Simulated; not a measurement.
# Simulated STM of Ir(110)-(1x3)-O, hollow site, part 2 of 2

Wanted: filled- and empty-state images of Ir(110)-(1x3)-O, hollow site.

Plane-wave DFT, PBE-D3(BJ), built-in PAW (the session's first sound run).

So far, work function, upper face (eV): step 2 (relaxing the slab) 5.07; step 3 (band densities for the images) 5.06.

## 4. Another functional: hamiltonian.xc = "rpbe"

This step: plane-wave DFT, RPBE, built-in PAW; Tersoff-Hamann images, but for the change named below.

The geometry is kept and the functional is RPBE; other changes against the main runs: but for the change named below files and no dispersion term, which doesn't act on the electrons.

input.yaml reads:

```yaml
crystal:
  lattice:
    - [11.52, 0.0, 0.0]
    - [0.0, 2.7152900398, 0.0]
    - [0.0, 0.0, 22.9305800795]
  atoms:
    - { symbol: Ir, position: [1.7e-09, 0.0, 0.3706840372] }
    - { symbol: Ir, position: [0.3333333317, 0.0, 0.3706840372] }
    - { symbol: Ir, position: [0.6666666667, 0.0, 0.3706840372] }
    - { symbol: Ir, position: [0.1666666667, 0.5, 0.4298907828] }
    - { symbol: Ir, position: [0.5000000017, 0.5, 0.4298907828] }
    - { symbol: Ir, position: [0.8333333317, 0.5, 0.4298907828] }
    - { symbol: Ir, position: [-0.0002818381, 0.0, 0.4851962539] }
    - { symbol: Ir, position: [0.3336151714, 0.0, 0.4851962539] }
    - { symbol: Ir, position: [0.6666666667, 0.0, 0.4864349109] }
    - { symbol: Ir, position: [0.1666666667, 0.5, 0.5461677697] }
    - { symbol: Ir, position: [0.4976099727, 0.5, 0.5530355606] }
    - { symbol: Ir, position: [0.8357233606, 0.5, 0.5530355606] }
    - { symbol: Ir, position: [0.0003987835, 0.0, 0.6014963509] }
    - { symbol: Ir, position: [0.3329345499, 0.0, 0.6014963509] }
    - { symbol: Ir, position: [0.6666666667, 0.0, 0.6007433361] }
    - { symbol: O, position: [0.1666666667, 0.5, 0.6330699188] }
kpoints:
  mp_grid: { grid: [6, 22, 1] }
hamiltonian:
  xc: rpbe
scf:
  occupations: { method: fermi_dirac, width: 0.05 }
  convergence: { dr2_threshold: 1.0e-09 }
  n_extra_bands: 31
efield:
  axis: 3
  dipole_correction: true
  ramp_position: 0.97
  ramp_width: 0.06
output:
  band_densities: [{ e_range: [-0.4, 0] }, { e_range: [0, 0.4] }]
  write_potential: true
  write_density: true
  volumetric_format: npy
```

Command:

```
dft run input.yaml --threads 4 --pin off --max-ram 12288MiB --backend cpu --events-out ev --progress --plain --runs-dir out
```

Elapsed: 5 min, on 4 threads of Arm Neoverse V1, shared host; peak memory 6.4 GiB; 20 min of CPU time.

This step gave:

```
energy at zero smearing        : -179788.0568 eV
work function, upper face      : 4.891 eV
work function, lower face      : 4.601 eV
dipole along the normal        : -0.05005 e·Å
decay constant at -0.4 V       : 1.234 Å⁻¹
decay constant at +0.4 V       : 1.147 Å⁻¹
step between the vacuum levels : 0.2895 eV
```

Tip height over the top atom over a1 and a2. Constant current at the density 5.870e-06 e/Å^3, sample bias -0.4 V.

Ten even steps from '_' (3.13 Å) to '@' (3.61 Å):
```
@@%%++::____--++%%@@@@@@%%####%%@@@@@@@@%%######%%@@@@
@@%%++::____::++%%@@@@@@%%####%%@@@@@@@@%%######%%@@@@
@@##++::____::++%%@@@@@@%%####%%@@@@@@@@%%######%%@@@@
@@##++::____::++%%@@@@@@%%####%%@@@@@@@@%%######%%@@@@
@@##++::____::++%%@@@@@@%%######%%@@@@@@%%######%%@@@@
@@##++::____::++%%@@@@@@%%######%%@@@@@@%%##**##%%@@@@
@@##++::____::++%%@@@@@@%%##**##%%@@@@@@%%##**##%%@@@@
@@##++::____::++##@@@@@@%%****##%%@@@@@@%%##**##%%@@@@
@@##++::____::++##@@@@@@##****##%%@@@@@@%%##**##%%@@@@
@@##++::____::++##@@@@@@##****##%%@@@@@@%%##**##%%@@@@
@@##++::____::++##@@@@@@##****##%%@@@@@@%%##**##%%@@@@
@@##++::____::++##@@@@@@%%****##%%@@@@@@%%##**##%%@@@@
@@##++::____::++%%@@@@@@%%##**##%%@@@@@@%%##**##%%@@@@
@@##++::____::++%%@@@@@@%%######%%@@@@@@%%##**##%%@@@@
@@##++::____::++%%@@@@@@%%######%%@@@@@@%%######%%@@@@
@@##++::____::++%%@@@@@@%%####%%@@@@@@@@%%######%%@@@@
@@##++::____::++%%@@@@@@%%####%%@@@@@@@@%%######%%@@@@
@@%%++::____::++%%@@@@@@%%####%%@@@@@@@@%%######%%@@@@
@@%%++::____--++%%@@@@@@%%####%%@@@@@@@@%%######%%@@@@
@@%%++::____--++%%@@@@@@%%####%%@@@@@@@@%%######@@@@@@
```
Columns: a1 from 0 to 0.975; rows upwards: a2 from 0 to 0.95.

Tip height over the top atom over a1 and a2. Constant current at the density 1.715e-05 e/Å^3, sample bias +0.4 V.

Ten even steps from '_' (2.89 Å) to '@' (3.79 Å):
```
**++--..____..--++**********##%%@@@@@@@@@@%%##********
**++--..____..--++**********##%%@@@@@@@@@@%%##********
**++--..____..--++**********##%%@@@@@@@@@@%%##********
**++--..____..--++**********##%%@@@@@@@@@@%%##********
**++--..____..--++**********##%%@@@@@@@@@@%%##********
**++--..____..--++**********##%%@@@@@@@@@@%%##********
++==--..____..--++**********##%%@@@@@@@@%%%%##********
++==--..____..--++**********##%%@@@@@@@@%%%%##********
++==--..____..--++++********##%%@@@@@@@@%%%%##********
++==--..____..--++++********##%%@@@@@@@@%%%%##********
++==--..____..--++++********##%%@@@@@@@@%%%%##********
++==--..____..--++**********##%%@@@@@@@@%%%%##********
++==--..____..--++**********##%%@@@@@@@@%%%%##********
**++--..____..--++**********##%%@@@@@@@@@@%%##********
**++--..____..--++**********##%%@@@@@@@@@@%%##********
**++--..____..--++**********##%%@@@@@@@@@@%%##********
**++--..____..--++**********##%%@@@@@@@@@@%%##********
**++--..____..--++**********##%%@@@@@@@@@@%%##********
**++--..____..--++**********##%%@@@@@@@@@@%%##********
**++--..____..--++**********##%%@@@@@@@@@@%%##********
```
Columns: a1 from 0 to 0.975; rows upwards: a2 from 0 to 0.95.

The work function comes to 4.89 eV, -0.16 eV from the first level.

## 5. Another functional: hamiltonian.xc = "lda"

This step: plane-wave DFT, LDA, built-in PAW; Tersoff-Hamann images, but for the change named below.

The geometry is kept and the functional is LDA; other changes against the main runs: but for the change named below files and no dispersion term, which doesn't act on the electrons.

input.yaml, as its differences from that of step 4:

```diff
@@ -25,3 +25,3 @@
 hamiltonian:
-  xc: rpbe
+  xc: lda
 scf:
```

The job ended after 5.3 min (4 threads; peak memory 6.3 GiB; 21 min of CPU time).

Numbers from this step:

```
energy at zero smearing        : -175490.2160 eV
work function, upper face      : 5.438 eV
work function, lower face      : 5.143 eV
dipole along the normal        : -0.05107 e·Å
decay constant at -0.4 V       : 1.302 Å⁻¹
decay constant at +0.4 V       : 1.223 Å⁻¹
step between the vacuum levels : 0.2954 eV
```

Tip height over the top atom over a1 and a2. Constant current at the density 4.240e-06 e/Å^3, sample bias -0.4 V.

Ten even steps from '_' (3.12 Å) to '@' (3.60 Å):
```
@@%%++::____--**%%@@@@@@%%####%%@@@@@@@@%%####%%@@@@@@
@@%%++::____--++%%@@@@@@%%####%%@@@@@@@@%%####%%@@@@@@
@@%%++::____--++%%@@@@@@%%####%%@@@@@@@@%%######%%@@@@
@@##++::____::++%%@@@@@@%%####%%@@@@@@@@%%######%%@@@@
@@##++::____::++%%@@@@@@%%####%%@@@@@@@@%%######%%@@@@
@@##++::____::++%%@@@@@@%%####%%%%@@@@@@%%######%%@@@@
@@##++::____::++%%@@@@@@%%######%%@@@@@@%%######%%@@@@
@@##++::____::++##@@@@@@%%######%%@@@@@@%%######%%@@@@
@@##++::____::++##@@@@@@%%######%%@@@@@@%%##**##%%@@@@
@@##++::____::++##@@@@@@%%######%%@@@@@@%%##**##%%@@@@
@@##++::____::++##@@@@@@%%######%%@@@@@@%%##**##%%@@@@
@@##++::____::++##@@@@@@%%######%%@@@@@@%%######%%@@@@
@@##++::____::++%%@@@@@@%%######%%@@@@@@%%######%%@@@@
@@##++::____::++%%@@@@@@%%####%%%%@@@@@@%%######%%@@@@
@@##++::____::++%%@@@@@@%%####%%@@@@@@@@%%######%%@@@@
@@##++::____::++%%@@@@@@%%####%%@@@@@@@@%%######%%@@@@
@@%%++::____--++%%@@@@@@%%####%%@@@@@@@@%%######%%@@@@
@@%%++::____--++%%@@@@@@%%####%%@@@@@@@@%%####%%@@@@@@
@@%%++::____--**%%@@@@@@%%####%%@@@@@@@@%%####%%@@@@@@
@@%%++::____--**%%@@@@@@%%####%%@@@@@@@@%%####%%@@@@@@
```
Columns: a1 from 0 to 0.975; rows upwards: a2 from 0 to 0.95.

Tip height over the top atom over a1 and a2. Constant current at the density 1.148e-05 e/Å^3, sample bias +0.4 V.

Values in Å, 12 rows by 16 columns, each cell a mean:
```
3.43 3.24 2.99 3.02 3.27 3.44 3.49 3.49 3.55 3.68 3.76 3.74 3.64 3.52 3.49 3.49
3.42 3.23 2.99 3.01 3.27 3.44 3.49 3.49 3.55 3.68 3.76 3.74 3.64 3.52 3.49 3.49
3.42 3.22 2.98 3.01 3.26 3.43 3.49 3.49 3.55 3.68 3.76 3.74 3.64 3.51 3.48 3.48
3.41 3.22 2.98 3.00 3.25 3.42 3.48 3.48 3.55 3.68 3.75 3.74 3.64 3.51 3.48 3.47
3.40 3.21 2.97 3.00 3.25 3.42 3.47 3.48 3.54 3.67 3.75 3.74 3.63 3.51 3.47 3.47
3.40 3.21 2.97 2.99 3.24 3.42 3.47 3.48 3.54 3.67 3.75 3.73 3.63 3.51 3.47 3.47
3.40 3.21 2.97 3.00 3.24 3.42 3.47 3.48 3.54 3.67 3.75 3.74 3.63 3.51 3.47 3.47
3.41 3.21 2.98 3.00 3.25 3.42 3.48 3.48 3.55 3.67 3.75 3.74 3.64 3.51 3.48 3.47
3.41 3.22 2.98 3.00 3.26 3.43 3.48 3.48 3.55 3.68 3.76 3.74 3.64 3.51 3.48 3.48
3.42 3.23 2.99 3.01 3.27 3.44 3.49 3.49 3.55 3.68 3.76 3.74 3.64 3.52 3.49 3.49
3.43 3.23 2.99 3.01 3.27 3.44 3.49 3.49 3.55 3.68 3.76 3.74 3.64 3.52 3.49 3.49
3.43 3.24 2.99 3.02 3.28 3.44 3.50 3.49 3.55 3.68 3.76 3.74 3.64 3.52 3.49 3.49
```
Columns: a1 from 0 to 0.975; rows upwards: a2 from 0 to 0.95.

The work function comes to 5.44 eV, +0.38 eV from the first level.

## 6. The same run with other settings

This step: plane-wave DFT, PBE-D3(BJ), built-in PAW; Tersoff-Hamann images.

A run with a changed input: it repeats the earlier run that gave the images with kpoints.mp_grid.grid from [6, 22, 1] to [2, 6, 1]; its output block differs too.

input.yaml, as its differences from that of step 5:

```diff
@@ -23,5 +23,6 @@
 kpoints:
-  mp_grid: { grid: [6, 22, 1] }
+  mp_grid: { grid: [2, 6, 1] }
 hamiltonian:
-  xc: lda
+  xc: pbe
+  dispersion: d3bj
 scf:
```

Elapsed: 43 s, on 4 threads; peak memory 2.6 GiB.

```csv
quantity,this run,earlier run,difference
"work function, upper face (eV)",5.054,5.055,-0.0019
"work function, lower face (eV)",4.761,4.769,-0.0079
dipole along the normal (e·Å),-0.05050,-0.04945,-0.0010
decay constant at -0.4 V (Å⁻¹),1.259,1.255,0.0041
"corrugation at -0.4 V, setpoint from 3.5 Å (Å)",0.5557,0.4951,0.061
decay constant at +0.4 V (Å⁻¹),1.179,1.171,0.0076
"corrugation at +0.4 V, setpoint from 3.5 Å (Å)",0.8141,0.8942,-0.080
```

What moves beyond 0.01 in its unit (for the dipole 0.5 % and 5e-5 e·Å, for corrugations under 0.1 Å a tenth of their size): corrugation at +0.4 V, setpoint from 3.5 Å (-0.0801 Å), corrugation at -0.4 V, setpoint from 3.5 Å (+0.0605 Å) and dipole along the normal (-0.00104 e·Å).

The change shows in the results, which are not taken further.

## 7. The same run with other settings

An input spoilt on purpose, to show how the run answers: it repeats the earlier run that gave the images with efield.axis from 3 to 2, and scf.max_iter set to 60; its output block differs too.

input.yaml, as its differences from that of step 6:

```diff
@@ -23,3 +23,3 @@
 kpoints:
-  mp_grid: { grid: [2, 6, 1] }
+  mp_grid: { grid: [6, 22, 1] }
 hamiltonian:
@@ -31,4 +31,5 @@
   n_extra_bands: 31
+  max_iter: 60
 efield:
-  axis: 3
+  axis: 2
   dipole_correction: true
```

The job ended after 0.71 s (4 threads; peak memory 2.4 GiB).

The program refused the input before any cycle.

The program's message: “Error: efield: ion 0 (Ir) at fractional coordinate 0.0000 along the field axis lies inside the sawtooth ramp with 2 of the planes that the density is read on at each end, [0.8700, 0.1300] — the ramp m …”

The fault put into the input: the field along an axis without vacuum.

## 8. Summary of results

```json
{"work function": "5.06 eV", "filled states, sample bias -0.05 V, setpoint the mean density at 3.5 Å": "corrugation 0.64 Å, highest over Ir", "filled states, sample bias -0.4 V, setpoint the mean density at 3.5 Å": "corrugation 0.50 Å, highest over Ir", "filled states, sample bias -1.2 V, setpoint the mean density at 3.5 Å": "corrugation 0.45 Å, highest over Ir", "empty states, sample bias +0.05 V, setpoint the mean density at 3.5 Å": "corrugation 0.46 Å, highest over Ir", "empty states, sample bias +0.4 V, setpoint the mean density at 3.5 Å": "corrugation 0.89 Å, highest over Ir", "empty states, sample bias +1.2 V, setpoint the mean density at 3.5 Å": "corrugation 0.34 Å, highest over Ir"}
```

In words: The bright spots lie over Ir in the filled states and over Ir in the empty states, with corrugations from 0.34 to 0.89 Å. Between 3 and 5 Å the density falls as exp(−2κz) with κ from 1.16 to 1.28 Å⁻¹, so the current drops by a factor of 10 to 13 per ångström. Windows of 0.1 eV or less hold few states of the mesh, so their images are sensitive to sampling. The Tersoff-Hamann model takes an s-wave tip and leaves out forces between tip and sample. The in-plane cell was held at the value typed in, not relaxed. Spin-orbit coupling is left out, which matters for the bands of elements this heavy.

[Logs are printed without paths, hosts, clocks, repeated set-up lines and the standing remarks that a program may print on its own settings, such as how far it seeks lower states.]

[Hosts, paths, dates, database ids (printed as entryN), source tags and the programs' standing remarks are cut or masked in the printed files.]
